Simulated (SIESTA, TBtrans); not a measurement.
**9 atomic layers of GaAs(001), As-terminated, between Au(100) leads (relaxed at zero bias, lead layers held): electron transport**

Which level of theory is enough for the transmission of 9 atomic layers of GaAs(001), As-terminated, between Au(100) leads (relaxed at zero bias, lead layers held)? The current runs along the third cell vector; the first and last atoms are layers of the leads.

Main program and level: SIESTA 5.4.2 and TBtrans 5.4.2; PBE, numerical atomic orbitals (DZP), PseudoDojo norm-conserving files converted to PSML; other levels are named step by step, in the first sound run; inputs show where later runs differ.

Report form: the programs' logs are mostly left out.

## 1. The structure

The cell holds 35 atoms: 26 Au, 5 As and 4 Ga. Its edges and angles: a = 4.170 Å, b = 4.170 Å, c = 39.461 Å, α = 90.0°, β = 90.0°, γ = 90.0°. Regions: left electrode layer, 8 atoms (8 Au); scattering region, 19 atoms (10 Au, 5 As and 4 Ga); right electrode layer, 8 atoms (8 Au). The structure's axis is c.

## 2. Relaxing the channel

The cell was put together by a script, and a conductance hangs on how the channel binds, so the channel relaxes first, in a cell of fixed length. The input lists the atoms that are held; the electrode layers are among them, since they must match the electrode run.

RELAX.fdf reads:

```
SystemLabel RELAX
NumberOfAtoms 35
NumberOfSpecies 3
%block ChemicalSpeciesLabel
  1 79 Au
  2 33 As
  3 31 Ga
%endblock ChemicalSpeciesLabel
LatticeConstant 1.0 Ang
%block LatticeVectors
  4.170000 0.000000 0.000000
  0.000000 4.170000 0.000000
  0.000000 0.000000 39.460954
%endblock LatticeVectors
AtomicCoordinatesFormat Ang
%block AtomicCoordinatesAndAtomicSpecies
  0.000000 0.000000 1.042500 1
  2.085000 2.085000 1.042500 1
  2.085000 0.000000 3.127500 1
  0.000000 2.085000 3.127500 1
  0.000000 0.000000 5.212500 1
  2.085000 2.085000 5.212500 1
  2.085000 0.000000 7.297500 1
  0.000000 2.085000 7.297500 1
  0.000000 0.000000 9.382500 1
  2.085000 2.085000 9.382500 1
  2.085000 0.000000 11.467500 1
  0.000000 2.085000 11.467500 1
  0.000000 0.000000 13.070521 2
  2.085000 0.000000 14.474885 3
  2.085000 2.085000 15.879249 2
  0.000000 2.085000 17.283613 3
  0.000000 0.000000 18.687977 2
  2.085000 0.000000 20.092341 3
  2.085000 2.085000 21.496705 2
  0.000000 2.085000 22.901069 3
  0.000000 0.000000 24.305434 2
  2.085000 0.000000 25.908454 1
  0.000000 2.085000 25.908454 1
  0.000000 0.000000 27.993454 1
  2.085000 2.085000 27.993454 1
  2.085000 0.000000 30.078454 1
  0.000000 2.085000 30.078454 1
  0.000000 0.000000 32.163454 1
  2.085000 2.085000 32.163454 1
  2.085000 0.000000 34.248454 1
  0.000000 2.085000 34.248454 1
  0.000000 0.000000 36.333454 1
  2.085000 2.085000 36.333454 1
  2.085000 0.000000 38.418454 1
  0.000000 2.085000 38.418454 1
%endblock AtomicCoordinatesAndAtomicSpecies
XC.Functional GGA
XC.Authors PBE
PAO.BasisSize DZP
PAO.EnergyShift 0.01 Ry
PAO.SplitNorm 0.15
Mesh.Cutoff 200 Ry
ElectronicTemperature 1200 K
Spin non-polarized
MaxSCFIterations 100
SCF.MustConverge false
SCF.DM.Tolerance 0.001
SCF.H.Tolerance 0.01 eV
SCF.Mixer.Method Pulay
SCF.Mixer.Weight 0.1
SCF.Mixer.History 8
WriteMullikenPop 1
%block kgrid.MonkhorstPack
  3 0 0 0.0
  0 3 0 0.0
  0 0 1 0.0
%endblock kgrid.MonkhorstPack
MD.TypeOfRun Broyden
MD.Steps 14
MD.MaxForceTol 0.1 eV/Ang
MD.MaxDispl 0.15 Ang
Geometry.Must.Converge false
WriteForces true
WriteMDXmol true
%block Geometry.Constraints
  atom [1 -- 8]
  atom [28 -- 35]
%endblock Geometry.Constraints
```

Command:

```
OMP_NUM_THREADS=1 mpirun -n 4 siesta RELAX.fdf > relax.out
```

The job ended after 5.7 min (4 MPI ranks of Arm Neoverse V1, shared host; peak memory 1.1 GiB).

Relaxation path:

```tsv
step	energy less that of the first step (eV)
1	0.0000
2	-0.0860
3	-0.2776
4	-0.3823
5	-0.3973
6	-0.4063
```

The atoms that moved most (Å):

```tsv
atom	dx	dy	dz	length
Au23	0.000	0.000	0.250	0.250
Au11	0.000	0.000	-0.247	0.247
Au25	0.000	0.000	0.096	0.096
Ga20	0.000	0.000	-0.091	0.091
Ga14	0.000	0.000	0.090	0.090
As13	0.000	0.000	0.085	0.085
As21	0.000	0.000	-0.084	0.084
Au12	0.000	0.000	0.084	0.084
```

Final coordinates:

```xyz
35
Lattice="4.1700 0.0000 0.0000 0.0000 4.1700 0.0000 0.0000 0.0000 39.4610" Properties=species:S:1:pos:R:3 pbc="T T T"
Au    0.0000    0.0000    1.0425
Au    2.0850    2.0850    1.0425
Au    2.0850    0.0000    3.1275
Au    0.0000    2.0850    3.1275
Au    0.0000    0.0000    5.2125
Au    2.0850    2.0850    5.2125
Au    2.0850    0.0000    7.2975
Au    0.0000    2.0850    7.2975
Au    0.0000    0.0000    9.3194
Au    2.0850    2.0850    9.3037
Au    2.0850    0.0000   11.2208
Au    0.0000    2.0850   11.5517
As    0.0000    0.0000   13.1551
Ga    2.0850    0.0000   14.5654
As    2.0850    2.0850   15.9260
Ga    0.0000    2.0850   17.3136
As    0.0000    0.0000   18.6878
Ga    2.0850    0.0000   20.0619
As    2.0850    2.0850   21.4499
Ga    0.0000    2.0850   22.8102
As    0.0000    0.0000   24.2211
Au    2.0850    0.0000   25.8268
Au    0.0000    2.0850   26.1588
Au    0.0000    0.0000   28.0727
Au    2.0850    2.0850   28.0899
Au    2.0850    0.0000   30.1253
Au    0.0000    2.0850   30.1324
Au    0.0000    0.0000   32.1635
Au    2.0850    2.0850   32.1635
Au    2.0850    0.0000   34.2485
Au    0.0000    2.0850   34.2485
Au    0.0000    0.0000   36.3335
Au    2.0850    2.0850   36.3335
Au    2.0850    0.0000   38.4185
Au    0.0000    2.0850   38.4185
```

Numbers from this step:

```
free energy                            : -127563.2065 eV
Fermi energy                           : -2.139 eV
orbitals                               : 656
largest force component on a free atom : 0.06805 eV/Å
geometry steps                         : 7
```

The path lists 6 of the run's 7 geometries; the energy of the last one is missing from the table. From the first geometry to the last the energy changes by -0.418 eV.

## 3. One principal layer of the lead

This step: PBE, numerical atomic orbitals (DZP), PseudoDojo norm-conserving files converted to PSML; periodic bulk run (SIESTA 5.4.2).

System of this step: principal layer of the lead. The cell holds 8 atoms: 8 Au. Cell: a = 4.170 Å, b = 4.170 Å, c = 8.340 Å, α = 90.0°, β = 90.0°, γ = 90.0°. The structure's axis is c.

First the electrode alone: a periodic run of one principal layer, saved for the self-energies. Its Fermi level is the reference for all that follows.

ELEC.fdf reads:

```
SystemLabel ELEC
NumberOfAtoms 8
NumberOfSpecies 3
%block ChemicalSpeciesLabel
  1 79 Au
  2 33 As
  3 31 Ga
%endblock ChemicalSpeciesLabel
LatticeConstant 1.0 Ang
%block LatticeVectors
  4.170000 0.000000 0.000000
  0.000000 4.170000 0.000000
  0.000000 0.000000 8.340000
%endblock LatticeVectors
AtomicCoordinatesFormat Ang
%block AtomicCoordinatesAndAtomicSpecies
  0.000000 0.000000 1.042500 1
  2.085000 2.085000 1.042500 1
  2.085000 0.000000 3.127500 1
  0.000000 2.085000 3.127500 1
  0.000000 0.000000 5.212500 1
  2.085000 2.085000 5.212500 1
  2.085000 0.000000 7.297500 1
  0.000000 2.085000 7.297500 1
%endblock AtomicCoordinatesAndAtomicSpecies
XC.Functional GGA
XC.Authors PBE
PAO.BasisSize DZP
PAO.EnergyShift 0.01 Ry
PAO.SplitNorm 0.15
Mesh.Cutoff 300 Ry
ElectronicTemperature 300 K
Spin non-polarized
MaxSCFIterations 200
SCF.MustConverge true
SCF.DM.Tolerance 0.0001
SCF.H.Tolerance 0.001 eV
SCF.Mixer.Method Pulay
SCF.Mixer.Weight 0.05
SCF.Mixer.History 10
WriteMullikenPop 1
%block kgrid.MonkhorstPack
  6 0 0 0.0
  0 6 0 0.0
  0 0 12 0.0
%endblock kgrid.MonkhorstPack
Diag.ParallelOverK true
TS.HS.Save true
TS.DE.Save true
```

Command:

```
OMP_NUM_THREADS=1 mpirun -n 4 siesta ELEC.fdf > periodic.lead.out
```

The job ended after 18 s (4 MPI ranks; peak memory 0.8 GiB).

Numbers from this step:

```
free energy                                    : -32251.8585 eV
Fermi energy                                   : -1.556 eV
orbitals                                       : 152
largest coupling past the next principal layer : 0 eV
```

SIESTA lists orbital radii in bohr. The longest on the lead's atoms, 6.13 bohr, is 3.24 Å, so two such orbitals overlap up to 6.49 Å; the nearest atoms of layers two apart are 10.63 Å apart. The projectors of the pseudopotentials let the Hamiltonian reach a little farther than the overlap.

A principal layer may touch only the next one. The stored Hamiltonian has no element past the next layer.

## 4. The junction at zero bias, case PBE, DZP, periodic

This step: PBE, numerical atomic orbitals (DZP), PseudoDojo norm-conserving files converted to PSML; periodic run of the junction (SIESTA 5.4.2).

System of this step: 9 atomic layers of GaAs(001), As-terminated, between Au(100) leads as built, then relaxed. The cell holds 35 atoms: 26 Au, 5 As and 4 Ga. Its edges and angles: a = 4.170 Å, b = 4.170 Å, c = 39.461 Å, α = 90.0°, β = 90.0°, γ = 90.0°. Regions: left electrode layer, 8 atoms (8 Au); scattering region, 19 atoms (10 Au, 5 As and 4 Ga); right electrode layer, 8 atoms (8 Au). The structure's axis is c.

The junction runs as a periodic cell, and its Hamiltonian is saved for the transmission.

DEV.fdf reads:

```
SystemLabel DEV
NumberOfAtoms 35
NumberOfSpecies 3
%block ChemicalSpeciesLabel
  1 79 Au
  2 33 As
  3 31 Ga
%endblock ChemicalSpeciesLabel
LatticeConstant 1.0 Ang
%block LatticeVectors
  4.170000 0.000000 0.000000
  0.000000 4.170000 0.000000
  0.000000 0.000000 39.460954
%endblock LatticeVectors
AtomicCoordinatesFormat Ang
%block AtomicCoordinatesAndAtomicSpecies
  0.000000 0.000000 1.042500 1
  2.085000 2.085000 1.042500 1
  2.085000 0.000000 3.127500 1
  0.000000 2.085000 3.127500 1
  0.000000 0.000000 5.212500 1
  2.085000 2.085000 5.212500 1
  2.085000 0.000000 7.297500 1
  0.000000 2.085000 7.297500 1
  0.000000 -0.000000 9.319359 1
  2.085000 2.085000 9.303708 1
  2.085000 -0.000000 11.220775 1
  -0.000000 2.085000 11.551683 1
  -0.000000 0.000000 13.155107 2
  2.085000 -0.000000 14.565353 3
  2.085000 2.085000 15.925980 2
  -0.000000 2.085000 17.313645 3
  -0.000000 -0.000000 18.687834 2
  2.085000 -0.000000 20.061949 3
  2.085000 2.085000 21.449888 2
  0.000000 2.085000 22.810246 3
  0.000000 -0.000000 24.221053 2
  2.085000 0.000000 25.826756 1
  -0.000000 2.085000 26.158774 1
  -0.000000 -0.000000 28.072697 1
  2.085000 2.085000 28.089930 1
  2.085000 0.000000 30.125282 1
  0.000000 2.085000 30.132365 1
  0.000000 0.000000 32.163454 1
  2.085000 2.085000 32.163454 1
  2.085000 0.000000 34.248454 1
  0.000000 2.085000 34.248454 1
  0.000000 0.000000 36.333454 1
  2.085000 2.085000 36.333454 1
  2.085000 0.000000 38.418454 1
  0.000000 2.085000 38.418454 1
%endblock AtomicCoordinatesAndAtomicSpecies
XC.Functional GGA
XC.Authors PBE
PAO.BasisSize DZP
PAO.EnergyShift 0.01 Ry
PAO.SplitNorm 0.15
Mesh.Cutoff 300 Ry
ElectronicTemperature 300 K
Spin non-polarized
MaxSCFIterations 200
SCF.MustConverge true
SCF.DM.Tolerance 0.0001
SCF.H.Tolerance 0.001 eV
SCF.Mixer.Method Pulay
SCF.Mixer.Weight 0.05
SCF.Mixer.History 10
WriteMullikenPop 1
%block kgrid.MonkhorstPack
  6 0 0 0.0
  0 6 0 0.0
  0 0 2 0.0
%endblock kgrid.MonkhorstPack
%block TS.Elecs
  Left
  Right
%endblock TS.Elecs
%block TS.Elec.Left
  HS ELEC.TSHS
  DM-init bulk
  chemical-potential Left
  semi-inf-direction -A3
  electrode-position 1
  bulk true
  Eta 0.0001 eV
  Out-of-core true
  tbt.Out-of-core false
%endblock TS.Elec.Left
%block TS.Elec.Right
  HS ELEC.TSHS
  DM-init bulk
  chemical-potential Right
  semi-inf-direction +A3
  electrode-position end -1
  bulk true
  Eta 0.0001 eV
  Out-of-core true
  tbt.Out-of-core false
%endblock TS.Elec.Right
%block TS.ChemPots
  Left
  Right
%endblock TS.ChemPots
%block TS.ChemPot.Left
  mu V/2
  contour.eq
    begin
      C-Left
      T-Left
    end
%endblock TS.ChemPot.Left
%block TS.Contour.C-Left
  part circle
  from -130.0 eV + V/2 to -10 kT + V/2
  points 40
  method g-legendre
%endblock TS.Contour.C-Left
%block TS.Contour.T-Left
  part tail
  from prev to inf
  points 10
  method g-fermi
%endblock TS.Contour.T-Left
%block TS.ChemPot.Right
  mu -V/2
  contour.eq
    begin
      C-Right
      T-Right
    end
%endblock TS.ChemPot.Right
%block TS.Contour.C-Right
  part circle
  from -130.0 eV - V/2 to -10 kT - V/2
  points 40
  method g-legendre
%endblock TS.Contour.C-Right
%block TS.Contour.T-Right
  part tail
  from prev to inf
  points 10
  method g-fermi
%endblock TS.Contour.T-Right
TS.Elecs.Neglect.Principal true
TS.Contours.Eq.Pole 2.5 eV
%block TS.Contours.nEq
  neq
%endblock TS.Contours.nEq
%block TS.Contour.nEq.neq
  part line
  from -|V|/2 - 5 kT to |V|/2 + 5 kT
  delta 0.02 eV
  method mid-rule
%endblock TS.Contour.nEq.neq
Diag.ParallelOverK true
SaveElectrostaticPotential true
DM.UseSaveDM true
SolutionMethod diagon
TS.HS.Save true
```

Command:

```
OMP_NUM_THREADS=1 mpirun -n 4 siesta DEV.fdf > periodic.scf0.out
```

The job ended after 7.5 min (4 MPI ranks; peak memory 1.5 GiB).

Numbers from this step:

| Property | Result |
| --- | --- |
| free energy | -127564.4489 eV |
| Fermi energy | -2.205 eV |
| orbitals | 656 |
| lead step | -0.02745 eV |

This run is periodic; the leads' self-energies come in only at the next step. Counted from each run's Fermi level, the end layer's on-site energies lie 0.027 eV from those of the bulk electrode, a small step on average.

## 5. Transmission at zero bias, case PBE, DZP, periodic

This step: PBE, numerical atomic orbitals (DZP), PseudoDojo norm-conserving files converted to PSML; Hamiltonian of the periodic cell between leads' self-energies (TBtrans 5.4.2).

T(E) comes from the Green function of the saved Hamiltonian with both leads attached, energy by energy.

TBT.fdf reads:

```
TS.Voltage 0 eV
TBT.HS DEV.TSHS
%block TBT.k
  12 0 0 0.0
  0 12 0 0.0
  0 0 1 0.0
%endblock TBT.k
%block TBT.Contour.line
  from -1.02 eV to 1.02 eV
  delta 0.04 eV
  method mid-rule
%endblock TBT.Contour.line
TBT.T.Bulk true
TBT.DOS.Gf true
TBT.T.Eig 0
TBT.Elecs.Eta 0.0001 eV
%include DEV.fdf
```

Command:

```
OMP_NUM_THREADS=1 mpirun -n 4 tbtrans TBT.fdf > periodic.tbt0.out
```

The job ended after 6.2 min (4 MPI ranks; peak memory 0.23 GiB).

Numbers from this step:

```
transmission at the Fermi level : 0.1430
open channels of the lead       : 1.923
conductance                     : 0.1399 G₀
conductance per area            : 6.23e13 S/m²
```

One spin. The transmission by energy, zero at the Fermi level:

```tsv
energy (eV)	transmission
-1.000	0.150
-0.920	0.152
-0.880	0.152
-0.800	0.141
-0.720	0.117
-0.640	0.0863
-0.600	0.0761
-0.520	0.0699
-0.440	0.0766
-0.360	0.0826
-0.320	0.0852
-0.240	0.103
-0.160	0.115
-0.120	0.118
-0.040	0.130
0.000	0.143
0.040	0.151
0.120	0.137
0.160	0.137
0.240	0.175
0.320	0.166
0.360	0.179
0.440	0.189
0.520	0.183
0.600	0.188
0.640	0.192
0.720	0.205
0.800	0.218
0.880	0.231
0.920	0.238
1.000	0.259
```

At the mean Fermi level; k in fractions of b1, b2. Transmission by k, the first 40 of 74 rows:

```tsv
k1	k2	weight	t
-0.4167	0	0.01389	0.6305
-0.3333	0	0.01389	0.4823
-0.25	0	0.01389	0.3716
-0.1667	0	0.01389	0.3948
-0.08333	0	0.01389	0.6511
0	0	0.006944	0.9984
0.5	0	0.006944	0.7512
-0.4167	0.08333	0.01389	0.1282
-0.3333	0.08333	0.01389	0.1032
-0.25	0.08333	0.01389	0.08712
-0.1667	0.08333	0.01389	0.07158
-0.08333	0.08333	0.01389	0.9012
0	0.08333	0.01389	0.645
0.08333	0.08333	0.01389	0.9012
0.1667	0.08333	0.01389	0.07158
0.25	0.08333	0.01389	0.08712
0.3333	0.08333	0.01389	0.1032
0.4167	0.08333	0.01389	0.1282
0.5	0.08333	0.01389	0.1293
-0.4167	0.1667	0.01389	0.006789
-0.3333	0.1667	0.01389	0.01207
-0.25	0.1667	0.01389	0.02598
-0.1667	0.1667	0.01389	0.04002
-0.08333	0.1667	0.01389	0.06857
0	0.1667	0.01389	0.3838
0.08333	0.1667	0.01389	0.06857
0.1667	0.1667	0.01389	0.04002
0.25	0.1667	0.01389	0.02598
0.3333	0.1667	0.01389	0.01207
0.4167	0.1667	0.01389	0.006789
0.5	0.1667	0.01389	0.01857
-0.4167	0.25	0.01389	0.007504
-0.3333	0.25	0.01389	0.004663
-0.25	0.25	0.01389	0.001873
-0.1667	0.25	0.01389	0.02554
-0.08333	0.25	0.01389	0.08549
0	0.25	0.01389	0.3722
0.08333	0.25	0.01389	0.08549
0.1667	0.25	0.01389	0.02554
0.25	0.25	0.01389	0.001873
```

Mulliken DOS an atom, one spin over height of the atomic layer and energy from the Fermi level.

Ten even steps from '_' (0.035 states/eV) to '@' (0.361 states/eV), each cell a mean:
```
--::::::..______..::::::----
--::::::..______..::::::::--
::::::::..______..::::::::::
::::::::__________::::::::::
::::::..__________..::::::--
::::::..__________..::::::--
--==@@::..______..::%%==----
--==**::..______..::++==++++
::--++::..______..::++==++==
::----....______....--::::::
::--**....______....++--::--
----==....______....==--::--
----++..__________..++--::--
==++++....______....++------
==++++....______....**==----
----==....______....==------
----==__..______..__==--::--
::--==__..______....==--::::
::--==....______....==--::::
--==++....______....++++----
--==**....______....++==----
====++..::__..__::..++==----
```
Columns: height of the atomic layer (Å) from 9.31 to 30.1 (not evenly spaced); rows upwards: energy from the Fermi level (eV) from -1 to 1.

One spin. Table of open channels of the lead by energy, zero at the Fermi level:

```tsv
energy (eV)	open channels of the lead
-1.000	1.62
-0.920	1.62
-0.880	1.56
-0.800	1.62
-0.720	1.67
-0.640	1.70
-0.600	1.70
-0.520	1.76
-0.440	1.78
-0.360	1.78
-0.320	1.76
-0.240	1.81
-0.160	1.81
-0.120	1.87
-0.040	1.92
0.000	1.92
0.040	1.92
0.120	1.87
0.160	1.92
0.240	1.92
0.320	1.98
0.360	1.98
0.440	1.98
0.520	1.92
0.600	1.98
0.640	1.98
0.720	2.01
0.800	2.06
0.880	2.06
0.920	2.06
1.000	2.15
```

One spin; device region. Table of density of states, device by energy, zero at the Fermi level; read off at these points:

```tsv
energy (eV)	density of states, device (states/eV)
-1.000	2.74
-0.960	2.88
-0.880	2.33
-0.840	3.15
-0.800	2.45
-0.720	2.27
-0.680	2.21
-0.640	2.17
-0.560	2.12
-0.520	2.11
-0.440	2.19
-0.400	2.29
-0.360	2.46
-0.280	3.09
-0.240	2.39
-0.200	2.30
-0.120	2.33
-0.080	2.27
-0.040	2.22
0.000	2.23
0.040	2.56
0.080	2.28
0.120	1.97
0.200	2.39
0.240	2.28
0.280	3.84
0.360	2.41
0.400	3.56
0.440	2.34
0.520	1.95
0.560	1.94
0.640	1.94
0.680	1.94
0.720	1.95
0.800	1.99
0.840	2.05
0.880	2.08
0.960	2.23
1.000	2.16
```

The conductance is 0.140 G0. By hand: With G0 = 2e²/h = 77.48 µS, G = 0.140 × 77.48 µS = 10.8 µS, a resistance of 92.3 kΩ a cell. Per area that is a resistance of 0.0160 Ω µm², or 14.9 fΩ m² once the contact resistance of the lead's 1.916 channels (thermal mean) is taken off.

[end of part 1 of 2]

[Logs are printed without paths, hosts, clocks, repeated set-up lines and the standing remarks that a program may print on its own settings, such as how far it seeks lower states.]

[Hosts, paths, dates, database ids (printed as entryN), source tags and the programs' standing remarks are cut or masked in the printed files.]
